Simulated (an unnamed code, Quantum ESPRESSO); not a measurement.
# Screening and band shifts of honeycomb GaN, 1 layer, part 4 of 6

Wanted: polarisability and gap of honeycomb GaN, 1 layer against a perpendicular field.

Quantum ESPRESSO 7.5; plane-wave DFT, PBE, GBRV ultrasoft pseudopotentials; geometry and cross-check by the unnamed code with PAW datasets.

So far. Step 4 (Potential by pp.x): The vacuum is flat to 0.1 meV/Å, so its level is well defined. Inside the slab the curve depends on the local part of the pseudopotentials; only the vacuum level has a meaning of its own. Step 5 (Bands along a path: no field): Along this path the valence top lies at K and the conduction bottom at Γ.

## (6) Self-consistent run: field 0.1 V/Å

eamp is the field in Hartree atomic units (1 a.u. = 51.42 V/Å). With dipfield on, it is the field in the vacuum beside an isolated sheet. The run starts from the density of the one before.

The input, f1.in:

```
&control
  prefix = 'f1'
  outdir = './out'
  pseudo_dir = './pseudo'
  calculation = 'scf'
  tprnfor = .true.
  tefield = .true.
  dipfield = .true.
/
&system
  ibrav = 0
  nat = 2
  ntyp = 2
  ecutwfc = 40
  ecutrho = 200
  occupations = 'smearing'
  smearing = 'fd'
  degauss = 0.004
  edir = 3
  emaxpos = 0.97
  eopreg = 0.04
  eamp = 0.00194469
/
&electrons
  conv_thr = 1e-09
  mixing_beta = 0.4
  electron_maxstep = 120
  mixing_mode = 'plain'
  startingpot = 'file'
/
ATOMIC_SPECIES
  N   14.0070  n_pbe_v1.2.uspp.F.UPF
  Ga  69.7230  ga_pbe_v1.4.uspp.F.UPF
CELL_PARAMETERS angstrom
  3.21113844543304 0.00000000000000 0.00000000000000
  -1.60556922271652 2.78092746881388 0.00000000000000
  0.00000000000000 0.00000000000000 17.00000000000000
ATOMIC_POSITIONS crystal
  N   0.666666666667 0.333333333333 0.500000039438
  Ga  0.333333333333 0.666666666667 0.499999960562
K_POINTS automatic
  12 12 1 0 0 0
```

Command:

```bash
$ cp -r out/f0.save out/f1.save
$ OMP_NUM_THREADS=1 mpirun -n 2 pw.x -nk 2 -in f1.in > f1.out
```

The log of the run:

```text
[banner, memory and clock lines left out]
Program PWSCF v.7.5 starts
[...]
number of electrons       =        24.00
     number of Kohn-Sham states=           16
     kinetic-energy cutoff     =      40.0000  Ry
     charge density cutoff     =     200.0000  Ry
[...]
number of k points=    74  Fermi-Dirac smearing, width (Ry)=  0.0040
[...]
Dense  grid:    49051 G-vectors     FFT dimensions: (  27,  27, 150)
[...]
The initial density is read from file :
[...]
negative rho (up, down):  3.602E-04 0.000E+00
[...]
Starting wfcs are   16 randomized atomic wfcs
[...]
negative rho (up, down):  3.600E-04 0.000E+00
[...]
estimated scf accuracy    <       0.00035407 Ry
[...]
negative rho (up, down):  3.600E-04 0.000E+00
[...]
estimated scf accuracy    <       0.00003771 Ry
[...]
negative rho (up, down):  3.601E-04 0.000E+00
[...]
estimated scf accuracy    <       0.00000040 Ry
[...]
negative rho (up, down):  3.601E-04 0.000E+00
[...]
estimated scf accuracy    <       0.00000018 Ry
[...]
negative rho (up, down):  3.601E-04 0.000E+00
[...]
estimated scf accuracy    <       0.00000001 Ry
[...]
negative rho (up, down):  3.601E-04 0.000E+00
[...]
estimated scf accuracy    <          2.7E-09 Ry
[...]
negative rho (up, down):  3.601E-04 0.000E+00
[...]
Computed dipole along edir(3) :
        Dipole                0.0240 Ry au,          0.0610 Debye
        Dipole field          0.0003 Ry au,
        E field amplitude [Ha a.u.]:  1.9447E-03
        Potential amp.        0.1018 Ry
        Total length         30.8403 bohr
[...]
the Fermi energy is    -1.7793 ev
!    total energy              =    -435.49650482 Ry
     estimated scf accuracy    <          1.4E-10 Ry
     smearing contrib. (-TS)   =      -0.00000000 Ry
     internal energy E=F+TS    =    -435.49650482 Ry
[...]
one-electron contribution =   -1347.36937685 Ry
     hartree contribution      =     674.48529625 Ry
     xc contribution           =     -53.95429054 Ry
     ewald contribution        =     291.34195263 Ry
     electric field correction =      -0.00008631 Ry
     convergence has been achieved in   7 iterations
     negative rho (up, down):  3.601E-04 0.000E+00
[...]
Total force =     0.001531     Total SCF correction =     0.000210
[...]
```

This step gave:

| Property | Result |
| --- | --- |
| free energy | -5925.2318 eV |
| Fermi energy | -1.779 eV |
| dipole along the normal | 0.01270 e·Å |
| valence top, on the run's zero | -2.903 eV |
| conduction bottom, on the run's zero | -0.7222 eV |
| gap by band count | 2.180 eV |

The dipole goes from -0.0000 to 0.0127 e Å, 0.1270 e Å per V/Å.

## (7) Potential by pp.x

The input, f1.pot.in:

```
&inputpp
  prefix = 'f1'
  outdir = './out'
  filplot = 'f1.pot.dat'
  plot_num = 11
/
```

Command:

```bash
$ OMP_NUM_THREADS=1 mpirun -n 2 pp.x -in f1.pot.in > f1.pot.out
```

Numbers from this step:

| Property | Result |
| --- | --- |
| slope of the potential above | 0.1000 eV/Å |
| upper vacuum line continued to the top atoms, over the valence top | 5.167 eV |
| slope of the potential below | 0.09996 eV/Å |
| lower vacuum line continued to the bottom atoms, over the valence top | 5.424 eV |

The slope in the vacuum is 0.100 eV/Å for an applied 0.10 V/Å, as it should be.

## (8) SCF with pw.x: field 0.2 V/Å

f2.in is the input of step 6 with these lines changed:

```diff
@@ -1,3 +1,3 @@
 &control
-  prefix = 'f1'
+  prefix = 'f2'
   outdir = './out'
@@ -21,3 +21,3 @@
   eopreg = 0.04
-  eamp = 0.00194469
+  eamp = 0.00388938
 /
```

Command:

```bash
$ cp -r out/f0.save out/f2.save
$ OMP_NUM_THREADS=1 mpirun -n 2 pw.x -nk 2 -in f2.in > f2.out
```

The log of the run:

```text
[banner, memory and clock lines left out]
Program PWSCF v.7.5 starts
[...]
number of electrons       =        24.00
     number of Kohn-Sham states=           16
     kinetic-energy cutoff     =      40.0000  Ry
     charge density cutoff     =     200.0000  Ry
[...]
number of k points=    74  Fermi-Dirac smearing, width (Ry)=  0.0040
[...]
Dense  grid:    49051 G-vectors     FFT dimensions: (  27,  27, 150)
[...]
The initial density is read from file :
[...]
negative rho (up, down):  3.602E-04 0.000E+00
[...]
Starting wfcs are   16 randomized atomic wfcs
[...]
negative rho (up, down):  3.591E-04 0.000E+00
[...]
estimated scf accuracy    <       0.00141991 Ry
[...]
negative rho (up, down):  3.594E-04 0.000E+00
[...]
estimated scf accuracy    <       0.00015223 Ry
[...]
negative rho (up, down):  3.596E-04 0.000E+00
[...]
estimated scf accuracy    <       0.00000161 Ry
[...]
negative rho (up, down):  3.596E-04 0.000E+00
[...]
estimated scf accuracy    <       0.00000045 Ry
[...]
negative rho (up, down):  3.597E-04 0.000E+00
[...]
estimated scf accuracy    <       0.00000002 Ry
[...]
negative rho (up, down):  3.597E-04 0.000E+00
[...]
estimated scf accuracy    <       0.00000002 Ry
[...]
negative rho (up, down):  3.597E-04 0.000E+00
[...]
Computed dipole along edir(3) :
        Dipole                0.0480 Ry au,          0.1221 Debye
        Dipole field          0.0006 Ry au,
        E field amplitude [Ha a.u.]:  3.8894E-03
        Potential amp.        0.2036 Ry
        Total length         30.8403 bohr
[...]
the Fermi energy is    -1.7504 ev
!    total energy              =    -435.49664507 Ry
     estimated scf accuracy    <          3.8E-10 Ry
     smearing contrib. (-TS)   =      -0.00000000 Ry
     internal energy E=F+TS    =    -435.49664507 Ry
[...]
one-electron contribution =   -1347.36646251 Ry
     hartree contribution      =     674.48243773 Ry
     xc contribution           =     -53.95422753 Ry
     ewald contribution        =     291.34195263 Ry
     electric field correction =      -0.00034540 Ry
     convergence has been achieved in   7 iterations
     negative rho (up, down):  3.597E-04 0.000E+00
[...]
Total force =     0.003117     Total SCF correction =     0.000284
[...]
```

Numbers from this step:

| Quantity | Value |
| --- | --- |
| free energy | -5925.2337 eV |
| Fermi energy | -1.750 eV |
| dipole along the normal | 0.02542 e·Å |
| valence top, on the run's zero | -2.890 eV |
| conduction bottom, on the run's zero | -0.7137 eV |
| gap by band count | 2.176 eV |

The dipole goes from -0.0000 to 0.0254 e Å, 0.1271 e Å per V/Å.

## (9) Electrostatic potential

The input, f2.pot.in:

```
&inputpp
  prefix = 'f2'
  outdir = './out'
  filplot = 'f2.pot.dat'
  plot_num = 11
/
```

Command:

```bash
$ OMP_NUM_THREADS=1 mpirun -n 2 pp.x -in f2.pot.in > f2.pot.out
```

Read from the output:

| Item | Value |
| --- | --- |
| slope of the potential above | 0.2000 eV/Å |
| upper vacuum line continued to the top atoms, over the valence top | 5.040 eV |
| slope of the potential below | 0.2000 eV/Å |
| lower vacuum line continued to the bottom atoms, over the valence top | 5.555 eV |

The slope in the vacuum is 0.200 eV/Å for an applied 0.20 V/Å, as it should be.

## (10) Band structure: field 0.2 V/Å

The input, f2.bands.in:

```
&control
  prefix = 'f2.bands'
  outdir = './out'
  pseudo_dir = './pseudo'
  calculation = 'bands'
  tefield = .true.
  dipfield = .true.
/
&system
  ibrav = 0
  nat = 2
  ntyp = 2
  ecutwfc = 40
  ecutrho = 200
  occupations = 'smearing'
  smearing = 'fd'
  degauss = 0.004
  edir = 3
  emaxpos = 0.97
  eopreg = 0.04
  eamp = 0.00388938
  nbnd = 18
/
&electrons
  conv_thr = 1e-07
  mixing_beta = 0.4
  electron_maxstep = 120
  mixing_mode = 'local-TF'
/
ATOMIC_SPECIES
  N   14.0070  n_pbe_v1.2.uspp.F.UPF
  Ga  69.7230  ga_pbe_v1.4.uspp.F.UPF
CELL_PARAMETERS angstrom
  3.21113844543304 0.00000000000000 0.00000000000000
  -1.60556922271652 2.78092746881388 0.00000000000000
  0.00000000000000 0.00000000000000 17.00000000000000
ATOMIC_POSITIONS crystal
  N   0.666666666667 0.333333333333 0.500000039438
  Ga  0.333333333333 0.666666666667 0.499999960562
K_POINTS crystal_b
4
  0.0000000000 0.0000000000 0.0000000000 14
  0.5000000000 0.0000000000 0.0000000000 14
  0.3333333333 0.3333333333 0.0000000000 14
  0.0000000000 0.0000000000 0.0000000000 1
```

Command:

```bash
$ cp -r out/f2.save out/f2.bands.save
$ cp out/f2.xml out/f2.bands.xml
$ OMP_NUM_THREADS=1 mpirun -n 2 pw.x -nk 2 -in f2.bands.in > f2.bands.out
```

The log of the run:

```text
[banner, memory and clock lines left out]
Program PWSCF v.7.5 starts
[citation notice left out]

[...]
bravais-lattice index     =            0
     lattice parameter (alat)  =       6.0682  a.u.
     unit-cell volume          =    1024.4581 (a.u.)^3
     number of atoms/cell      =            2
     number of atomic types    =            2
     number of electrons       =        24.00
     number of Kohn-Sham states=           18
     kinetic-energy cutoff     =      40.0000  Ry
     charge density cutoff     =     200.0000  Ry
     Exchange-correlation=  SLA  PW   PBX  PBC
                           (   1   4   3   4   0   0   0)

[...]
PseudoPot. # 1 for N  read from file:
     ./pseudo/n_pbe_v1.2.uspp.F.UPF
     Pseudo is Ultrasoft + core correction, Zval =  5.0
     Generated by new atomic code, or converted to UPF format
     Using radial grid of  729 points,  4 beta functions with:
                l(1) =   0
                l(2) =   0
                l(3) =   1
                l(4) =   1
     Q(r) pseudized with  8 coefficients,  rinner =    0.900   0.900   0.900

     PseudoPot. # 2 for Ga read from file:
     ./pseudo/ga_pbe_v1.4.uspp.F.UPF
     Pseudo is Ultrasoft + core correction, Zval = 19.0
     Generated by new atomic code, or converted to UPF format
     Using radial grid of  871 points,  6 beta functions with:
                l(1) =   0
                l(2) =   0
                l(3) =   1
                l(4) =   1
                l(5) =   2
                l(6) =   2
     Q(r) pseudized with  8 coefficients,  rinner =    1.250   1.250   1.250
                                                       1.250   1.250

     atomic species   valence    mass     pseudopotential
     N                 5.00    14.00700     N ( 1.00)
     Ga               19.00    69.72300     Ga( 1.00)

     No symmetry found

[...]
number of k points=    43  Fermi-Dirac smearing, width (Ry)=  0.0040
[...]
Dense  grid:    49051 G-vectors     FFT dimensions: (  27,  27, 150)

     Smooth grid:    34929 G-vectors     FFT dimensions: (  25,  25, 135)

     The potential is recalculated from file :
     ./out/f2.bands.save/charge-density

     negative rho (up, down):  3.597E-04 0.000E+00

     Adding external electric field

     Computed dipole along edir(3) :
        Dipole                0.0480 Ry au,          0.1221 Debye
        Dipole field          0.0006 Ry au,

        E field amplitude [Ha a.u.]:  3.8894E-03
        Potential amp.        0.2036 Ry
        Total length         30.8403 bohr

     Starting wfcs are   16 randomized atomic wfcs +    2 random wfcs

     Band Structure Calculation
     Davidson diagonalization with overlap

     ethr =  4.17E-10,  avg # of iterations = 44.9

     End of band structure calculation

          k = 0.0000 0.0000 0.0000 (  4325 PWs)   bands (ev):

   -95.6878 -95.4870 -95.4870 -18.1213 -16.2566 -16.2566 -15.9460 -15.9460
   -15.2674  -5.4600  -3.1882  -3.1882  -0.7137   1.3941   2.1310   2.7465
     3.6487   5.0777

          k = 0.0357 0.0206 0.0000 (  4331 PWs)   bands (ev):

   -95.6877 -95.4871 -95.4870 -18.1114 -16.2565 -16.2530 -15.9476 -15.9462
   -15.2614  -5.4398  -3.3204  -3.2151  -0.6132   1.4202   2.1493   2.7800
     3.6647   5.1062

[...]
```

Band numbers count within the set of bands kept for display. Electronic bands along the path, in eV, zero at the highest filled level of the SCF mesh; v1 is the highest filled band, c1 the lowest empty one:

```
  point     v3     v2     v1    c1    c2    c3    c4
      Γ  -2.57  -0.30  -0.30  2.18  4.28  5.02  5.64
halfway  -3.51  -1.66  -1.26  4.16  5.27  5.80  6.88
      M  -6.08  -2.08  -0.34  4.77  5.25  8.22  8.92
halfway  -5.87  -3.15  -0.19  4.93  6.43  8.48  9.16
      K  -5.56  -4.24   0.00  5.08  7.40  8.84  9.37
halfway  -3.89  -1.93  -1.39  4.72  5.40  6.14  7.37
      Γ  -2.57  -0.30  -0.30  2.18  4.28  5.02  5.64
```

The electronic bands as a text plot (rows in eV, shown from -6.1 to 6.5 only):

```
    6.3 |+    +++   +++           ++           ++   ++   ++++   +
    5.8 |+++++   +++            ++               ++   +++    ++++
    5.2 |+++++++++++++++++++++++     ++++++++++++++++++++++++++++
    4.7 |    ++++   ++++  +++++++++++               ++   ++++
    4.2 |++++      +                                  ++     ++++
    3.6 |       +++                                     +++
    3.1 |     ++                                           ++
    2.6 |  +++                                               +
    2.1 |++                                                   +++
    1.5 |
    1.0 |
    0.5 |
    0.0 |                       ***************
   -0.6 |*******        ********               ****        ******
   -1.1 |    *  **** ***                           *    ***  *
   -1.6 |     **   *****                            ****   **
   -2.1 |    ******     ********                   ***  *****
   -2.7 |****                   ***              **     *    ****
   -3.2 |        **                **          **     **
   -3.7 |          *                 *      ***     **
   -4.2 |           *                 ******       *
   -4.8 |            **                          **
   -5.3 |              ***                  *****
   -5.8 |                 ******************
         Γ                   M           K                      Γ
```

Upper empty bands that drop with the field can be states of the vacuum, held by the sawtooth; they depend on the cell's width.

Along this path the valence top lies at K and the conduction bottom at Γ.

## (11) Self-consistent run: field -0.2 V/Å

f3.in is the input of step 8 with these lines changed:

```diff
@@ -1,3 +1,3 @@
 &control
-  prefix = 'f2'
+  prefix = 'f3'
   outdir = './out'
@@ -21,3 +21,3 @@
   eopreg = 0.04
-  eamp = 0.00388938
+  eamp = -0.00388938
 /
```

Command:

```bash
$ cp -r out/f0.save out/f3.save
$ OMP_NUM_THREADS=1 mpirun -n 2 pw.x -nk 2 -in f3.in > f3.out
```

The log of the run:

```text
[banner, memory and clock lines left out]
Program PWSCF v.7.5 starts
[...]
number of electrons       =        24.00
     number of Kohn-Sham states=           16
     kinetic-energy cutoff     =      40.0000  Ry
     charge density cutoff     =     200.0000  Ry
[...]
number of k points=    74  Fermi-Dirac smearing, width (Ry)=  0.0040
[...]
Dense  grid:    49051 G-vectors     FFT dimensions: (  27,  27, 150)
[...]
The initial density is read from file :
[...]
negative rho (up, down):  3.602E-04 0.000E+00
[...]
Starting wfcs are   16 randomized atomic wfcs
[...]
negative rho (up, down):  3.591E-04 0.000E+00
[...]
estimated scf accuracy    <       0.00141904 Ry
[...]
negative rho (up, down):  3.594E-04 0.000E+00
[...]
estimated scf accuracy    <       0.00015227 Ry
[...]
negative rho (up, down):  3.596E-04 0.000E+00
[...]
estimated scf accuracy    <       0.00000159 Ry
[...]
negative rho (up, down):  3.596E-04 0.000E+00
[...]
estimated scf accuracy    <       0.00000046 Ry
[...]
negative rho (up, down):  3.597E-04 0.000E+00
[...]
estimated scf accuracy    <       0.00000001 Ry
[...]
negative rho (up, down):  3.597E-04 0.000E+00
[...]
estimated scf accuracy    <          5.3E-09 Ry
[...]
negative rho (up, down):  3.597E-04 0.000E+00
[...]
Computed dipole along edir(3) :
        Dipole               -0.0481 Ry au,         -0.1222 Debye
        Dipole field         -0.0006 Ry au,
        E field amplitude [Ha a.u.]: -3.8894E-03
        Potential amp.       -0.2035 Ry
        Total length         30.8403 bohr
[...]
the Fermi energy is    -1.8080 ev
!    total energy              =    -435.49664507 Ry
     estimated scf accuracy    <          8.4E-11 Ry
     smearing contrib. (-TS)   =      -0.00000000 Ry
     internal energy E=F+TS    =    -435.49664507 Ry
[...]
one-electron contribution =   -1347.36645083 Ry
     hartree contribution      =     674.48242473 Ry
     xc contribution           =     -53.95422598 Ry
     ewald contribution        =     291.34195263 Ry
     electric field correction =      -0.00034561 Ry
     convergence has been achieved in   7 iterations
     negative rho (up, down):  3.597E-04 0.000E+00
[...]
Total force =     0.003176     Total SCF correction =     0.000124
[...]
```

This step gave:

| Quantity | Value |
| --- | --- |
| Fermi energy | -1.808 eV |
| dipole along the normal | -0.02544 e·Å |
| valence top, on the run's zero | -2.948 eV |
| conduction bottom, on the run's zero | -0.7714 eV |

The dipole goes from -0.0000 to -0.0254 e Å, 0.1272 e Å per V/Å.

## (12) Electrostatic potential

The input, f3.pot.in:

```
&inputpp
  prefix = 'f3'
  outdir = './out'
  filplot = 'f3.pot.dat'
  plot_num = 11
/
```

Command:

```bash
$ OMP_NUM_THREADS=1 mpirun -n 2 pp.x -in f3.pot.in > f3.pot.out
```

Read from the output:

| Quantity | Value |
| --- | --- |
| slope of the potential above | -0.1999 eV/Å |
| upper vacuum line continued to the top atoms, over the valence top | 5.555 eV |
| slope of the potential below | -0.2000 eV/Å |
| lower vacuum line continued to the bottom atoms, over the valence top | 5.040 eV |

The slope in the vacuum is -0.200 eV/Å for an applied -0.20 V/Å, as it should be.

Each curve counts from the valence top of its own run.

The runs together. Table of potential energy by z:

```
z (Å)  potential at 0 V/Å (eV)  potential at 0.1 V/Å (eV)  potential at 0.2 V/Å (eV)  potential at -0.2 V/Å (eV)
    0                     5.30                       4.94                       4.58                        6.02
    1                     5.30                       4.67                       4.06                        6.54
    2                     5.30                       4.77                       4.26                        6.34
    3                     5.30                       4.87                       4.46                        6.14
    4                     5.30                       4.97                       4.66                        5.94
    5                     5.29                       5.07                       4.85                        5.74
    6                     5.26                       5.13                       5.01                        5.51
    7                     4.64                       4.60                       4.56                        4.72
    8                    -6.95                      -6.96                      -6.96                       -6.94
    9                    -6.95                      -6.95                      -6.94                       -6.96
   10                     4.64                       4.68                       4.72                        4.56
   11                     5.26                       5.38                       5.51                        5.01
   12                     5.29                       5.52                       5.74                        4.85
   13                     5.30                       5.62                       5.94                        4.66
   14                     5.30                       5.72                       6.14                        4.46
   15                     5.30                       5.82                       6.34                        4.26
   16                     5.30                       5.92                       6.54                        4.06
```

[end of part 4 of 6]

[Logs are printed without paths, hosts, clocks, repeated set-up lines and the standing remarks that a program may print on its own settings, such as how far it seeks lower states.]

[Hosts, paths, dates, database ids (printed as entryN), source tags and the programs' standing remarks are cut or masked in the printed files.]

[Maps of the electrostatic potential energy from the unnamed code leave out the sawtooth potential of an applied field or a dipole correction, so their vacuum need not be flat; planar profiles and work functions include it.]
